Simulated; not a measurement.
# Dielectric response of BeTe (110) films, part 2 of 3

Wanted: ε of zincblende BeTe (110) by finite fields on slabs, and the band edges against the vacuum where run.

Plane-wave DFT, PBE, built-in PAW (set soft_1); PAW set soft_1 (the session's first sound run).

So far, gap on the k-mesh (eV): step 2 (relaxation, 10 atoms, units 5) 1.57; step 5 (applied field, field -0.1 V/Å) 1.57; step 7 (field 0.05 V/Å, other threshold, other force threshold) 1.57; step 8 (field -0.05 V/Å, other threshold, other force threshold) 1.57; step 10 (16 atoms, units 8) 1.65.

### Step 11. Single point on the relaxed film, 16 atoms, units 8

File input.yaml:

```yaml
crystal:
  lattice:
    - [3.98101118, 0.0, 0.0]
    - [0.0, 5.63, 0.0]
    - [0.0, 0.0, 31.9335391233]
  atoms:
    - { symbol: Be, position: [0.5, 0.5596849368, 0.2951535258] }
    - { symbol: Te, position: [0.0, 0.7582695796, 0.2747256769] }
    - { symbol: Be, position: [0.0, -0.014531954, 0.3406327657] }
    - { symbol: Te, position: [0.5, 0.2375790963, 0.3432288488] }
    - { symbol: Be, position: [0.5, 0.4889610056, 0.4062825988] }
    - { symbol: Te, position: [0.0, 0.7412170449, 0.4050665899] }
    - { symbol: Be, position: [0.0, -0.0111836005, 0.4681776644] }
    - { symbol: Te, position: [0.5, 0.240003696, 0.4688849586] }
    - { symbol: Be, position: [0.5, 0.488816413, 0.5318223373] }
    - { symbol: Te, position: [0.0, 0.7400037084, 0.5311150398] }
    - { symbol: Be, position: [0.0, -0.0110389537, 0.5937174021] }
    - { symbol: Te, position: [0.5, 0.2412170842, 0.5949334085] }
    - { symbol: Be, position: [0.5, 0.4854681124, 0.6593672367] }
    - { symbol: Te, position: [0.0, 0.737579159, 0.6567711495] }
    - { symbol: Be, position: [0.0, 0.059685017, 0.7048464741] }
    - { symbol: Te, position: [0.5, 0.258269655, 0.7252743231] }
kpoints:
  mp_grid: { grid: [8, 6, 1] }
hamiltonian:
  xc: pbe
  pseudopotentials: { kind: paw, paw: { folder: soft_1 } }
scf:
  occupations: { method: fixed }
  convergence: { dr2_threshold: 1.0e-09 }
efield:
  axis: 3
  dipole_correction: true
  ramp_position: 0.97
  ramp_width: 0.06
output:
  eigenvalues: true
  write_potential: true
  write_density: true
  volumetric_format: npy
  elf: true
```

On the command line:

```console
> dft run input.yaml --threads 4 --pin off --max-ram 8192MiB --backend cpu --events-out ev --progress --plain --runs-dir out
```

Wall time 52 s (4 threads of Intel Xeon Platinum 8375C at 2.90GHz (Ice Lake), shared host); peak memory 2.3 GiB.

The gap is 1.65 eV, with the valence edge 5.18 eV and the conduction edge 3.54 eV under the upper vacuum level.

### Step 12. Single point, 16 atoms, units 8, field 0.1 V/Å

input.yaml, as its differences from that of step 11:

```diff
@@ -29,3 +29,3 @@
   occupations: { method: fixed }
-  convergence: { dr2_threshold: 1.0e-09 }
+  convergence: { dr2_threshold: 1.0e-10 }
 efield:
@@ -35,4 +35,4 @@
   ramp_width: 0.06
+  amplitude: 0.1
 output:
-  eigenvalues: true
   write_potential: true
@@ -40,2 +40 @@
   volumetric_format: npy
-  elf: true
```

The job ended after 53 s (4 threads; peak memory 2.3 GiB; 3.4 min of CPU time).

The dipole is 0.182 e·Å, and the gap on the mesh 1.564 eV.

### Step 13. Single point, 16 atoms, units 8, field -0.1 V/Å

input.yaml, as its differences from that of step 12:

```diff
@@ -35,3 +35,3 @@
   ramp_width: 0.06
-  amplitude: 0.1
+  amplitude: -0.1
 output:
```

Wall time 56 s (4 threads); peak memory 2.3 GiB; 3.6 min of CPU time.

The dipole is -0.182 e·Å, and the gap on the mesh 1.564 eV.

### Step 14. Response with the atoms held, 16 atoms, units 8

This step: plane-wave DFT, PBE, built-in PAW (set soft_1); response to a field along the normal, atoms held; PAW set soft_1.

Local field over the applied field, running mean. From the potentials at -0.1 and 0.1 V/Å; running mean over 1.991 Å, taken twice. Local field over applied field against z:

z (Å), local field over applied field and a bar from the least value:
```
      4.0      0.999 ##############################
      4.5      0.996 ##############################
      5.0      0.988 ##############################
      5.5      0.968 #############################
      6.0      0.924 ###########################
      6.5      0.845 #########################
      7.0      0.727 #####################
      7.5      0.580 ################
      8.0      0.425 ##########
      8.5      0.290 ######
      9.0      0.194 ##
      9.5      0.142 #
     10.0      0.125 
     10.5      0.127 
     11.0      0.133 
     11.5      0.136 
     12.0      0.135 
     12.5      0.132 
     13.0      0.131 
     13.5      0.131 
     14.0      0.132 
     14.5      0.133 
     15.0      0.133 
     15.5      0.133 
     16.0      0.133 
     16.5      0.133 
     17.0      0.133 
     17.5      0.133 
     18.0      0.132 
     18.5      0.131 
     19.0      0.131 
     19.5      0.132 
     20.0      0.135 
     20.5      0.136 
     21.0      0.132 
     21.5      0.126 
     22.0      0.125 
     22.5      0.146 #
     23.0      0.204 ###
     23.5      0.306 ######
     24.0      0.445 ###########
     24.5      0.600 ################
     25.0      0.745 #####################
     25.5      0.857 #########################
     26.0      0.932 ############################
     26.5      0.972 #############################
     27.0      0.989 ##############################
     27.5      0.996 ##############################
```

The induced dipole is that of a conductor 14.72 Å thick.

### Step 15. Relaxing the film, 24 atoms, units 12

This step: plane-wave DFT, PBE, built-in PAW (set soft_1); PAW set soft_1.

System of this step: BeTe (110), 12 units. The cell holds 24 atoms: 12 Be and 12 Te. Its edges and angles: a = 3.981 Å, b = 5.630 Å, c = 39.896 Å, α = 90.0°, β = 90.0°, γ = 90.0°. It derives from BeTe (zincblende BeTe). Vacuum lies along c.

File input.yaml:

```yaml
crystal:
  lattice:
    - [3.98101118, 0.0, 0.0]
    - [0.0, 5.63, 0.0]
    - [0.0, 0.0, 39.8955614794]
  atoms:
    - { symbol: Be, position: [0.5, 0.5, 0.2255890045] }
    - { symbol: Te, position: [0.0, 0.75, 0.2255890045] }
    - { symbol: Be, position: [0.0, 0.0, 0.2754819128] }
    - { symbol: Te, position: [0.5, 0.25, 0.2754819128] }
    - { symbol: Be, position: [0.5, 0.5, 0.3253748211] }
    - { symbol: Te, position: [0.0, 0.75, 0.3253748211] }
    - { symbol: Be, position: [0.0, 0.0, 0.3752677293] }
    - { symbol: Te, position: [0.5, 0.25, 0.3752677293] }
    - { symbol: Be, position: [0.5, 0.5, 0.4251606376] }
    - { symbol: Te, position: [0.0, 0.75, 0.4251606376] }
    - { symbol: Be, position: [0.0, 0.0, 0.4750535459] }
    - { symbol: Te, position: [0.5, 0.25, 0.4750535459] }
    - { symbol: Be, position: [0.5, 0.5, 0.5249464541] }
    - { symbol: Te, position: [0.0, 0.75, 0.5249464541] }
    - { symbol: Be, position: [0.0, 0.0, 0.5748393624] }
    - { symbol: Te, position: [0.5, 0.25, 0.5748393624] }
    - { symbol: Be, position: [0.5, 0.5, 0.6247322707] }
    - { symbol: Te, position: [0.0, 0.75, 0.6247322707] }
    - { symbol: Be, position: [0.0, 0.0, 0.6746251789] }
    - { symbol: Te, position: [0.5, 0.25, 0.6746251789] }
    - { symbol: Be, position: [0.5, 0.5, 0.7245180872] }
    - { symbol: Te, position: [0.0, 0.75, 0.7245180872] }
    - { symbol: Be, position: [0.0, 0.0, 0.7744109955] }
    - { symbol: Te, position: [0.5, 0.25, 0.7744109955] }
kpoints:
  mp_grid: { grid: [8, 6, 1] }
hamiltonian:
  xc: pbe
  pseudopotentials: { kind: paw, paw: { folder: soft_1 } }
scf:
  occupations: { method: fixed }
  convergence: { dr2_threshold: 1.0e-09 }
efield:
  axis: 3
  dipole_correction: true
  ramp_position: 0.97
  ramp_width: 0.06
relax:
  f_tol: 0.003
  max_steps: 100
output:
  write_potential: true
  write_density: true
  volumetric_format: npy
```

Run time: 6.1 min. Hardware: 4 threads; peak memory 3.1 GiB.

Relaxation path:

| step | energy less that of the first step (eV) | largest force component (eV/Å) |
| --- | --- | --- |
| 1 | 0.0000 | 1.2561 |
| 2 | -0.7011 | 0.6578 |
| 3 | -0.9897 | 0.2528 |
| 4 | -1.0514 | 0.0392 |
| 5 | -1.0526 | 0.0190 |
| 6 | -1.0528 | 0.0034 |
| 7 | -1.0528 | 0.0005 |

Forces are held to the 2 operations that the run works with; a distortion that breaks them can't arise in this run.

The atoms that moved most (Å):

| atom | dx | dy | dz | length |
| --- | --- | --- | --- | --- |
| Be23 | 0.000 | 0.356 | -0.389 | 0.527 |
| Be1 | 0.000 | 0.356 | 0.389 | 0.527 |
| Te24 | 0.000 | 0.066 | 0.262 | 0.270 |
| Te2 | 0.000 | 0.066 | -0.262 | 0.270 |
| Be3 | 0.000 | -0.062 | -0.147 | 0.160 |
| Be21 | 0.000 | -0.062 | 0.147 | 0.160 |
| Te6 | 0.000 | -0.030 | -0.080 | 0.085 |
| Te20 | 0.000 | -0.030 | 0.080 | 0.085 |

Running mean over 1.991 Å of the planar mean; the ramp of the sawtooth is left out. Table of electron's electrostatic potential energy less the highest filled level by z:

```
z (Å)  electron's electrostatic potential energy less the highest filled level (eV)
    4                                                                          5.16
    5                                                                          5.16
    6                                                                          5.11
    7                                                                          4.38
    8                                                                          1.23
    9                                                                         -1.84
   10                                                                         -2.87
   11                                                                         -2.75
   12                                                                         -2.51
   13                                                                         -2.55
   14                                                                         -2.52
   15                                                                         -2.57
   16                                                                         -2.54
   17                                                                         -2.57
   18                                                                         -2.53
   19                                                                         -2.57
   20                                                                         -2.54
   21                                                                         -2.57
   22                                                                         -2.53
   23                                                                         -2.58
   24                                                                         -2.54
   25                                                                         -2.56
   26                                                                         -2.52
   27                                                                         -2.57
   28                                                                         -2.51
   29                                                                         -2.77
   30                                                                         -2.81
   31                                                                         -1.73
   32                                                                          1.63
   33                                                                          4.57
   34                                                                          5.13
   35                                                                          5.16
   36                                                                          5.16
```

The relaxation took 7 steps and lowered the energy by 1.1 eV; the largest force on the free atoms ends at 4.6e-4 eV/Å.

The gap is 1.62 eV, with the valence edge 5.16 eV and the conduction edge 3.54 eV under the upper vacuum level.

### Step 16. Comparing the runs

Times are for 4 threads of Intel Xeon Platinum 8375C at 2.90GHz (Ice Lake), shared host. The runs compared:

```csv
no.,units,gap by band count (eV),"ionisation energy, upper face (eV)","electron affinity, upper face (eV)",time,memory (GiB)
1,5,1.573,5.248,3.675,84 s,1.3
2,8,1.647,5.185,3.537,3.2 min,2.0
3,12,1.620,5.160,3.540,6.1 min,3.1
```

The valence density, planar mean (5) oscillates, so the rows of the table below give means over windows of 2.09 Å about each position, cut where the curve ends. Its maxima inside the range that stand out by 2 % of the span (Å: e/Å³): 8.8: 0.715, 11.0: 0.735, 13.0: 0.733, 15.0: 0.735, 17.2: 0.715. Its minima: 9.8: 0.182, 12.0: 0.187, 14.0: 0.187, 16.2: 0.182.

The runs together. The valence density, planar mean by z; means over each step:

| z (Å) | 5 (e/Å³) | 8 (e/Å³) | 12 (e/Å³) |
| --- | --- | --- | --- |
| 3.13 | 0 | 0 | 0 |
| 5.22 | 2.2e-4 | 2.4e-4 | 2.6e-4 |
| 7.31 | 0.0603 | 0.0669 | 0.0734 |
| 9.40 | 0.376 | 0.374 | 0.373 |
| 11.49 | 0.399 | 0.403 | 0.404 |
| 13.58 | 0.402 | 0.399 | 0.401 |
| 15.67 | 0.381 | 0.408 | 0.408 |
| 17.77 | 0.300 | 0.401 | 0.408 |
| 19.85 | 0.00256 | 0.419 | 0.413 |
| 21.95 | 7.1e-6 | 0.368 | 0.410 |
| 24.03 | 0 | 0.233 | 0.414 |

### Step 17. The relaxed film, single point, 24 atoms, units 12

File input.yaml:

```yaml
crystal:
  lattice:
    - [3.98101118, 0.0, 0.0]
    - [0.0, 5.63, 0.0]
    - [0.0, 0.0, 39.8955614794]
  atoms:
    - { symbol: Be, position: [0.5, 0.5631505316, 0.2353503502] }
    - { symbol: Te, position: [0.0, 0.7618019458, 0.2190262846] }
    - { symbol: Be, position: [0.0, -0.0110530353, 0.2717894579] }
    - { symbol: Te, position: [0.5, 0.2410468805, 0.2738212898] }
    - { symbol: Be, position: [0.5, 0.4924525469, 0.3242711742] }
    - { symbol: Te, position: [0.0, 0.744703459, 0.3233780316] }
    - { symbol: Be, position: [0.0, -0.0078463001, 0.3739483186] }
    - { symbol: Te, position: [0.5, 0.2434070747, 0.3743458685] }
    - { symbol: Be, position: [0.5, 0.4926410218, 0.4246047086] }
    - { symbol: Te, position: [0.0, 0.7436256413, 0.4244044304] }
    - { symbol: Be, position: [0.0, -0.0074879118, 0.4747660265] }
    - { symbol: Te, position: [0.5, 0.2435577514, 0.4748936418] }
    - { symbol: Be, position: [0.5, 0.4925121075, 0.5252339732] }
    - { symbol: Te, position: [0.0, 0.7435577694, 0.5251063553] }
    - { symbol: Be, position: [0.0, -0.0073589225, 0.5753952913] }
    - { symbol: Te, position: [0.5, 0.2436256919, 0.5755955674] }
    - { symbol: Be, position: [0.5, 0.4921537775, 0.6260516818] }
    - { symbol: Te, position: [0.0, 0.7434071469, 0.6256541306] }
    - { symbol: Be, position: [0.0, -0.0075473691, 0.6757288265] }
    - { symbol: Te, position: [0.5, 0.2447035399, 0.6766219687] }
    - { symbol: Be, position: [0.5, 0.4889470477, 0.7282105434] }
    - { symbol: Te, position: [0.0, 0.741046963, 0.7261787111] }
    - { symbol: Be, position: [0.0, 0.0631506139, 0.7646496511] }
    - { symbol: Te, position: [0.5, 0.2618020281, 0.7809737169] }
kpoints:
  mp_grid: { grid: [8, 6, 1] }
hamiltonian:
  xc: pbe
  pseudopotentials: { kind: paw, paw: { folder: soft_1 } }
scf:
  occupations: { method: fixed }
  convergence: { dr2_threshold: 1.0e-09 }
efield:
  axis: 3
  dipole_correction: true
  ramp_position: 0.97
  ramp_width: 0.06
output:
  eigenvalues: true
  dos: { projected: true, e_range: [-7, 7] }
  write_potential: true
  write_density: true
  volumetric_format: npy
checkpoint:
  write: end12.run
  compress: false
  write_wavefunctions: false
```

Wall time 1.7 min (4 threads); peak memory 3.9 GiB.

Running mean over 1.991 Å of the planar mean; the ramp of the sawtooth is left out. The electron's electrostatic potential energy less the highest filled level by z:

```csv
z (Å),electron's electrostatic potential energy less the highest filled level (eV)
4,5.16
6,5.11
8,1.23
10,-2.87
12,-2.51
14,-2.52
16,-2.54
18,-2.53
20,-2.54
22,-2.53
24,-2.54
26,-2.52
28,-2.51
30,-2.81
32,1.63
34,5.13
36,5.16
```

The gap is 1.62 eV, with the valence edge 5.16 eV and the conduction edge 3.54 eV under the upper vacuum level.

### Step 18. Single point, 24 atoms, units 12, field 0.1 V/Å

input.yaml, as its differences from that of step 17:

```diff
@@ -37,3 +37,3 @@
   occupations: { method: fixed }
-  convergence: { dr2_threshold: 1.0e-09 }
+  convergence: { dr2_threshold: 1.0e-10 }
 efield:
@@ -43,5 +43,4 @@
   ramp_width: 0.06
+  amplitude: 0.1
 output:
-  eigenvalues: true
-  dos: { projected: true, e_range: [-7, 7] }
   write_potential: true
@@ -49,5 +48 @@
   volumetric_format: npy
-checkpoint:
-  write: end12.run
-  compress: false
-  write_wavefunctions: false
```

Run time: 1.7 min. Hardware: 4 threads; peak memory 3.8 GiB.

The dipole is 0.268 e·Å, and the gap on the mesh 1.453 eV.

### Step 19. Atoms held, 24 atoms, units 12, field -0.1 V/Å

input.yaml, as its differences from that of step 18:

```diff
@@ -43,3 +43,3 @@
   ramp_width: 0.06
-  amplitude: 0.1
+  amplitude: -0.1
 output:
```

Wall time 1.8 min (4 threads); peak memory 3.8 GiB.

The dipole is -0.268 e·Å, and the gap on the mesh 1.453 eV.

### Step 20. Response with the atoms held, 24 atoms, units 12

This step: plane-wave DFT, PBE, built-in PAW (set soft_1); response to a field along the normal, atoms held; PAW set soft_1.

Local field over the applied field, running mean. From the potentials at -0.1 and 0.1 V/Å; running mean over 1.991 Å, taken twice. Table of local field over applied field by z:

```csv
z (Å),local field over applied field
4,0.998
5,0.987
6,0.920
7,0.717
8,0.415
9,0.189
10,0.124
11,0.133
12,0.134
13,0.131
14,0.132
15,0.134
16,0.133
17,0.133
18,0.134
19,0.134
20,0.134
21,0.134
22,0.134
23,0.133
24,0.134
25,0.134
26,0.132
27,0.131
28,0.135
29,0.132
30,0.125
31,0.205
32,0.446
33,0.745
34,0.932
35,0.989
```

The induced dipole is that of a conductor 21.68 Å thick.

### Step 21. Relaxing in the field, 24 atoms, units 12, field 0.05 V/Å

This step: plane-wave DFT, PBE, built-in PAW (set soft_1); PAW set soft_1.

The same pair of relaxations in the field for this thickness.

input.yaml, as its differences from that of step 19:

```diff
@@ -43,3 +43,6 @@
   ramp_width: 0.06
-  amplitude: -0.1
+  amplitude: 0.05
+relax:
+  f_tol: 0.0006
+  max_steps: 70
 output:
```

Wall time 3.5 min (4 threads); peak memory 3 GiB.

No atom moved by 0.005 Å in the relaxation.

The relaxation took 4 steps and lowered the energy by 7.3e-5 eV; the largest force on the free atoms ends at 3.6e-4 eV/Å.

The dipole is 0.137 e·Å, and the gap on the mesh 1.557 eV.

### Step 22. Field on, atoms free, 24 atoms, units 12, field -0.05 V/Å

input.yaml, as its differences from that of step 21:

```diff
@@ -43,3 +43,3 @@
   ramp_width: 0.06
-  amplitude: 0.05
+  amplitude: -0.05
 relax:
```

The job ended after 3.6 min (4 threads; peak memory 3.1 GiB; 14 min of CPU time).

No atom moved by 0.005 Å in the relaxation.

The relaxation took 4 steps and lowered the energy by 7.3e-5 eV; the largest force on the free atoms ends at 4.6e-4 eV/Å.

The dipole is -0.137 e·Å, and the gap on the mesh 1.557 eV.

### Step 23. Response with the atoms relaxed, 24 atoms, units 12

This step: plane-wave DFT, PBE, built-in PAW (set soft_1); response to a field along the normal, atoms relaxed; PAW set soft_1.

Numbers from this step:

```yaml
equivalent_conductor_thickness_p_eps_0ae: 22.14 Å
inner_field_over_outer_field: 0.1143
local_eps_in_the_middle: 8.746
```

Local field over the applied field, running mean. From the potentials at -0.05 and 0.05 V/Å; running mean over 1.991 Å, taken twice. The local field over applied field by z:

```
z (Å)  local field over applied field
    4                           0.998
    5                           0.986
    6                           0.907
    7                           0.705
    8                           0.433
    9                           0.199
   10                          0.0840
   11                          0.0889
   12                           0.121
   13                           0.122
   14                           0.111
   15                           0.111
   16                           0.115
   17                           0.116
   18                           0.114
   19                           0.114
   20                           0.115
   21                           0.114
   22                           0.115
   23                           0.116
   24                           0.114
   25                           0.110
   26                           0.112
   27                           0.122
   28                           0.120
   29                          0.0863
   30                          0.0881
   31                           0.217
   32                           0.459
   33                           0.732
   34                           0.922
   35                           0.989
```

The induced dipole is that of a conductor 22.14 Å thick.

(Part 2 of 3 ends here.)

[Logs are printed without paths, hosts, clocks, repeated set-up lines and the standing remarks that a program may print on its own settings, such as how far it seeks lower states.]

[Hosts, paths, dates, database ids (printed as entryN), source tags and the programs' standing remarks are cut or masked in the printed files.]

[Maps of the electrostatic potential energy from the program leave out the sawtooth potential of an applied field or a dipole correction, so their vacuum need not be flat; planar profiles and work functions include it.]
